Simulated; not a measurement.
# Quasiparticle gap of GaS/GaS (GaSe type bilayer)

How far does one-shot GW move the PBE gap of GaS/GaS (GaSe type bilayer)?

Main program and level: unnamed code; PBE, then G0W0 on it, plane waves, PAW.

This is a report of a sequence of runs, with most program output left out.

**1. The starting structure**

The cell holds 8 atoms: 4 Ga and 4 S. Its edges and angles: a = 3.591 Å, b = 3.591 Å, c = 49.100 Å, α = 90.0°, β = 90.0°, γ = 120.0°. Regions: layer 1 (GaS), 4 atoms (2 Ga and 2 S); layer 2 (GaS), 4 atoms (2 Ga and 2 S). Vacuum lies along c.

The structure was relaxed with PBE-D3(BJ). The runs that relaxed it are not among those shown. The Coulomb interaction is cut off across the vacuum.

**2. The PBE band structure**

Levels along a band path and on the mesh show where this functional puts the band edges.

This step: DFT, PBE, plane waves, PAW; PAW set soft_1.

input.yaml

```yaml
crystal:
  lattice:
    - [3.5909812061, 0.0, 0.0]
    - [-1.795490603, 3.109880949, 0.0]
    - [0.0, 0.0, 49.1]
  atoms:
    - { symbol: Ga, position: [0.3333333333, 0.6666666667, 0.4404064274] }
    - { symbol: Ga, position: [0.3333333333, 0.6666666667, 0.3905247651] }
    - { symbol: S, position: [0.6666666667, 0.3333333333, 0.4626274404] }
    - { symbol: S, position: [0.6666666667, 0.3333333333, 0.3682742222] }
    - { symbol: Ga, position: [0.0, 0.0, 0.6094752349] }
    - { symbol: Ga, position: [0.0, 0.0, 0.5595935726] }
    - { symbol: S, position: [0.6666666667, 0.3333333333, 0.6317257778] }
    - { symbol: S, position: [0.6666666667, 0.3333333333, 0.5373725596] }
  periodic: [true, true, false]
kpoints:
  mp_grid: { grid: [6, 6, 1] }
  band_path:
    path:
      - [0, 0, 0]
      - [0.5, 0, 0]
      - [0.3333333333333, 0.3333333333333, 0]
      - [0, 0, 0]
    npoints: 10
hamiltonian:
  xc: pbe
  pseudopotentials: { kind: paw, paw: { folder: soft_1 } }
scf:
  occupations: { method: fermi_dirac, width: 0.02 }
  n_extra_bands: 6
output:
  eigenvalues: true
  write_density: true
  write_potential: true
  elf: true
  volumetric_format: npy
```

The run is started by

```
$ dft run input.yaml --threads 4 --pin off --max-ram 17510MiB --backend cpu --events-out ev --progress --plain --runs-dir out
```

Wall time 18 s (4 threads of Arm Neoverse N1, shared host); peak memory 1 GiB; 71 s of CPU time.

This step gave:

- filled bands: 38
- gap: 2.227 eV
- valence top at: k = (0.067, 0.067, 0.000)
- conduction bottom at: M
- least direct gap: 2.346 eV
- cell height: 49.10 Å
- thickness between outer atoms: 12.94 Å
- ionisation potential (top face): 6.040 eV
- electron affinity (top face): 3.813 eV

Over mesh and path the gap is 2.227 eV, from k = (0.067, 0.067, 0.000) to k = (0.500, 0.000, 0.000). The least direct gap found is 2.346 eV, at k = Γ. On the 6×6×1 mesh alone the same run gives 2.238 eV, so that mesh misses an edge of PBE: 2.238 − 2.227 = +0.011 eV. The program's warnings for this run: xc potential rough in thin density.

The electronic bands at the labelled points (eV, zero at the top of the highest nominally filled band):

```csv
point,band 35,band 36,band 37,band 38,band 39,band 40,band 41,band 42
Γ,-0.94,-0.94,-0.57,-0.06,2.28,2.53,3.41,3.47
halfway,-1.62,-1.60,-0.48,-0.16,2.93,3.05,3.31,3.38
M,-2.12,-1.90,-1.45,-1.38,2.23,2.36,2.53,2.61
halfway,-2.05,-1.73,-1.43,-1.39,2.72,2.78,3.19,3.37
K,-1.92,-1.59,-1.59,-1.58,2.50,2.50,3.66,3.66
halfway,-2.19,-2.18,-0.52,-0.24,3.49,3.56,3.73,3.83
Γ,-0.94,-0.94,-0.57,-0.06,2.28,2.53,3.41,3.47
```

ELF in the ca plane at fractional y = 0.333, with atoms of S within 0.2 Å of it. It is the smooth field of the valence electrons, not physical close to the nuclei.

Ten even steps from '0' (0.00) to '9' (0.93), each cell a mean:
```
00000000000000024688888632111247888873015888
00000000000000247999668741000268857995028996
00000000000001258997106752000367302996028970
00000000000000257998327751000268514996028982
00000000000000136899888741001258888984017998
00000000000000012467776432222235777752003677
00000000000000000012232223454222332100000122
00000000000000000000122223554222211000000001
00000000000000001234554322343223555420001345
```
Columns run along c (16.0 Å, from fractional 0.22 to 0.54 of the cell), rows up along a (3.6 Å). Atoms in or near the plane, at fractional coordinates: S at (0.46, 0.67), S at (0.37, 0.67), S at (0.54, 0.67).

Electrostatic potential energy in the ca plane at fractional y = 0.333, with atoms of S within 0.2 Å of it. With pseudopotentials it is smooth inside the atoms' cores, unlike the true potential.

Ten even steps from '0' (-45 eV) to '9' (0 eV), each cell a mean:
```
99999999999999999998667889999988766899999976
99999999999999999973003799999986200589999720
99999999999999999960110699999984010279999501
99999999999999999961001799999985000389999600
99999999999999999986226899999987523799999852
99999999999999999998888888999888888999999988
99999999999999999999988778998877899999999999
99999999999999999999988778898877899999999999
99999999999999999999988888998888889999999999
```
Columns run along c (16.0 Å, from fractional 0.22 to 0.54 of the cell; values clipped at the 3rd and 97th percentile), rows up along a (3.6 Å). Atoms in or near the plane, at fractional coordinates: S at (0.46, 0.67), S at (0.37, 0.67), S at (0.54, 0.67).

**3. The quasiparticle correction**

G0W0 replaces the xc potential by a self-energy built once from the orbitals of the start. Levels are corrected in the window of bands that the input names, at points of the mesh.

This step: G0W0 on PBE, plane waves, PAW; PAW set soft_1.

input.yaml, the sections that differ from step 2:

```yaml
kpoints:
  mp_grid: { grid: [6, 6, 1] }
scf:
  occupations: { method: fixed }
  convergence: { dr2_threshold: 1.0e-10 }
gw:
  n_empty_bands: 507
  ecut_chi: 55.0
  qp_bands: [v2, c2]
  qp_kpoints: band_edges
  screening: { model: contour_deformation }
# crystal, hamiltonian: as in step 2
# output: removed
```

Elapsed: 12 min, on 4 threads; peak memory 4.4 GiB.

Numbers from this step:

| Property | Result |
| --- | --- |
| bands summed | 545 |
| plane waves in the screening matrix | 503 |
| q-points in the mesh | 36 |
| G0W0 gap over the corrected points | 3.253 eV |
| k of the valence top | 0, 0.1667, 0 |
| k of the conduction bottom | 0, -0.5, 0 |
| starting gap on the mesh | 2.238 eV |
| Z at the valence top | 0.7645 |
| Z at the conduction bottom | 0.7900 |
| least direct G0W0 gap over the corrected points | 3.723 eV |

Over all 7 irreducible mesh points the G0W0 gap is 3.253 eV, from k = (0.000, 0.167, 0.000) to k = (0.000, -0.500, 0.000). The PBE gap of this run on the mesh is 2.238 eV. The two states that bound the G0W0 gap lie that far apart at the start, so the correction of the gap is 3.253 − 2.238 = +1.015 eV.

Labels follow the order of the start: v1 is the top filled band, c1 the lowest empty one; levels that stay degenerate share a row, the window can cut a multiplet, doubted levels are not marked in this list, bands outside the window were not corrected, and the list may be a part of the corrected levels. The levels before and after the correction (eV, zero at the valence-band top of each column):

```csv
,conduction bottom,valence top
Kohn-Sham,2.24,0.00
G0W0,3.25,0.00
```

```csv
,level,occupation,energy (eV)
Kohn-Sham,(0 0.167 0) v2,2,-0.405
Kohn-Sham,(0 0.167 0) v1,2,0.000
Kohn-Sham,(0 0.167 0) c1,0,3.271
Kohn-Sham,(0 0.167 0) c2,0,3.418
Kohn-Sham,(0 -0.5 0) v2,2,-1.436
Kohn-Sham,(0 -0.5 0) v1,2,-1.371
Kohn-Sham,(0 -0.5 0) c1,0,2.238
Kohn-Sham,(0 -0.5 0) c2,0,2.374
G0W0,(0 0.167 0) v2,2,-0.496
G0W0,(0 0.167 0) v1,2,0.000
G0W0,(0 0.167 0) c1,0,4.772
G0W0,(0 0.167 0) c2,0,4.959
G0W0,(0 -0.5 0) v2,2,-1.572
G0W0,(0 -0.5 0) v1,2,-1.494
G0W0,(0 -0.5 0) c1,0,3.253
G0W0,(0 -0.5 0) c2,0,3.461
```

The parts of the quasiparticle energy for the two states that bound the G0W0 gap, in eV on the run's own scale (QP = start + Σx + Σc − Vxc, with Σc at the quasiparticle energy):

```csv
edge,k,band,start,Σx,Σc,Vxc,Z,QP
valence top,"(0.000, 0.167, 0.000)",38,−6.051,−16.997,1.685,−14.800,0.764,−6.563
conduction bottom,"(0.000, -0.500, 0.000)",39,−3.813,−8.206,−3.251,−11.960,0.790,−3.309
```

**4. Spin-orbit coupling in PBE**

This run has two-component orbitals with spin-orbit coupling.

This step: DFT, PBE with spin-orbit coupling, plane waves, PAW; PAW set soft_1.

input.yaml, as its differences from that of step 3:

```diff
@@ -17,13 +17,19 @@
   mp_grid: { grid: [6, 6, 1] }
+  band_path:
+    path:
+      - [0.0, 0.0, 0.0]
+      - [0.5, 0.0, 0.0]
+      - [0.3333333333, 0.3333333333, 0.0]
+      - [0.0666666667, 0.0666666667, 0.0]
+    npoints: 1
 hamiltonian:
   xc: pbe
-  pseudopotentials: { kind: paw, paw: { folder: soft_1 } }
+  pseudopotentials: { kind: paw_fr, paw: { folder: soft_1 } }
 scf:
   occupations: { method: fixed }
-  convergence: { dr2_threshold: 1.0e-10 }
-gw:
-  n_empty_bands: 507
-  ecut_chi: 55.0
-  qp_bands: [v2, c2]
-  qp_kpoints: band_edges
-  screening: { model: contour_deformation }
+  n_extra_bands: 12
+magnetization:
+  noncollinear: true
+  spin_orbit: true
+output:
+  eigenvalues: true
```

Elapsed: 76 s, on 4 threads; peak memory 2.9 GiB.

Numbers from this step:

```
gap                             : 2.226 eV
valence top at                  : k = (0.067, 0.067, 0.000)
conduction bottom at            : M
least direct gap                : 2.344 eV
cell height                     : 49.10 Å
thickness between outer atoms   : 12.94 Å
ionisation potential (top face) : 6.038 eV
electron affinity (top face)    : 3.813 eV
```

Over mesh and listed points the gap is 2.226 eV, from k = (0.067, 0.067, 0.000) to k = (0.500, 0.000, 0.000). The least direct gap found is 2.344 eV, at k = Γ. On the 6×6×1 mesh alone the same run gives 2.237 eV, so that mesh misses an edge of PBE+SOC: 2.237 − 2.226 = +0.011 eV. PBE+SOC against PBE: 2.226 − 2.227 = −0.001 eV, with the same mesh, set of files (read in its fully relativistic form for the spin-orbit run) and cutoff, and both edges at the same k points. The spin-orbit run sees mesh and listed points alone, so its gap is an upper bound: the coupling can move an edge off these points, and the change over the zone, its sign included where it is small, is not known.

**5. The runs together**

Each gap is the least one over the points named; times are wall times on shared hosts, not benchmarks. A G0W0 time includes the run's own self-consistent start. Runs with listed points see these and the mesh alone, so an edge that moves elsewhere is missed. Rows marked * are further runs, not shown as steps, whose inputs differ from the G0W0 step on the same start in the columns given; solver thresholds can differ too. Symmetry makes (0.500, 0.000, 0.000) and (0.000, -0.500, 0.000) one point.

```csv
level,mesh,"files, cutoff","bands summed, screening",points,gap (eV),valence top,conduction bottom,least direct gap (eV),time
PBE,6×6×1,"soft_1 PAW, 420 eV",-,mesh and path,2.227,"(0.067, 0.067, 0.000)","(0.500, 0.000, 0.000)",2.346,18 s
PBE+SOC,6×6×1,"soft_1 PAW, 420 eV",-,mesh and listed points,2.226,"(0.067, 0.067, 0.000)","(0.500, 0.000, 0.000)",2.344,76 s
G0W0@PBE*,6×6×1,"soft_1 PAW, 420 eV","242, 30 eV",all 7 irreducible mesh points,3.155,"(0.000, 0.167, 0.000)","(0.000, -0.500, 0.000)",3.700,3.3 min
G0W0@PBE,6×6×1,"soft_1 PAW, 420 eV","545, 55 eV",all 7 irreducible mesh points,3.253,"(0.000, 0.167, 0.000)","(0.000, -0.500, 0.000)",3.723,12 min
```

**6. Outcome**

- PBE gap over mesh and path: 2.227 eV, from k = (0.067, 0.067, 0.000) to k = (0.500, 0.000, 0.000)
- G0W0@PBE gap over all 7 irreducible mesh points: 3.253 eV, from k = (0.000, 0.167, 0.000) to k = (0.000, -0.500, 0.000)
- PBE+SOC gap over mesh and listed points: 2.226 eV
- GW settings: 6×6×1 mesh, 507 empty bands, screening to 55 eV, PAW set soft_1 files
- known limits: finite bands, screening cutoff and k mesh; no spin-orbit coupling in G0W0; d shells not analysed; screening cutoff under 40 eV in some runs

Over all 7 irreducible mesh points the G0W0 gap is 3.253 eV, from k = (0.000, 0.167, 0.000) to k = (0.000, -0.500, 0.000). The PBE gap of this run on the mesh is 2.238 eV. The two states that bound the G0W0 gap lie that far apart at the start, so the correction of the gap is 3.253 − 2.238 = +1.015 eV. The valence state moves by −6.563 − (−6.051) = −0.512 eV and the conduction state by −3.309 − (−3.813) = +0.504 eV, on the run's own scale; with 242 bands the edge states move by −0.232 and +0.686 eV, so the split between the edges depends on the bands and cutoff. Over mesh and path, PBE puts the valence top at k = (0.067, 0.067, 0.000), where no G0W0 correction was computed. The G0W0 gap over the whole zone is therefore not known from this run; at its settings it can only be equal to or under the 3.253 eV found, and no correction is carried over from another point. For the start itself the gap is 2.227 eV over mesh and path and 2.238 eV on the mesh of the G0W0 run. From 242 bands and 30 eV to 545 bands and 55 eV the gap moves by 3.253 − 3.155 = +0.098 eV; bands and screening cutoff rise together, so their parts are not told apart. Two runs can't test a law of convergence, so the limit is not known. PBE+SOC against PBE: 2.226 − 2.227 = −0.001 eV, with the same mesh, set of files (read in its fully relativistic form for the spin-orbit run) and cutoff, and both edges at the same k points. The spin-orbit run sees mesh and listed points alone, so its gap is an upper bound: the coupling can move an edge off these points, and the change over the zone, its sign included where it is small, is not known. What spin-orbit coupling does to the G0W0 levels was not computed, so no sum with the G0W0 gap is formed. The G0W0 runs are scalar-relativistic. One-shot GW is known to converge slowly in bands for compounds with shallow d shells. The cell holds Ga; the filling of the d shell and its place against the gap were not analysed here. No pair of G0W0 runs that differ in the mesh alone is shown (6×6×1 is a supercell whose nearest images lie 22 Å apart), so the error from the mesh is not known here. G0W0 is shown with one set of atomic data (soft_1 PAW), so the error from the files is not known here. A screening cutoff under 40 eV is crude: G0W0@PBE with 242 bands at 30 eV.

[Paths, hosts, dates, memory and timing lines, banners, echoed tables and standing remarks are left out of the program output.]

[Logs are printed without paths, hosts, clocks, repeated set-up lines and the standing remarks that a program may print on its own settings, such as how far it seeks lower states.]

[Runs of the session that timed out or met a known fault of the program may be left out.]

[Cells called generated may have been cut or substituted from an entry of the Crystallography Open Database or the Materials Project.]

[Hosts, paths, dates, database ids (printed as entryN), source tags and the programs' standing remarks are cut or masked in the printed files.]
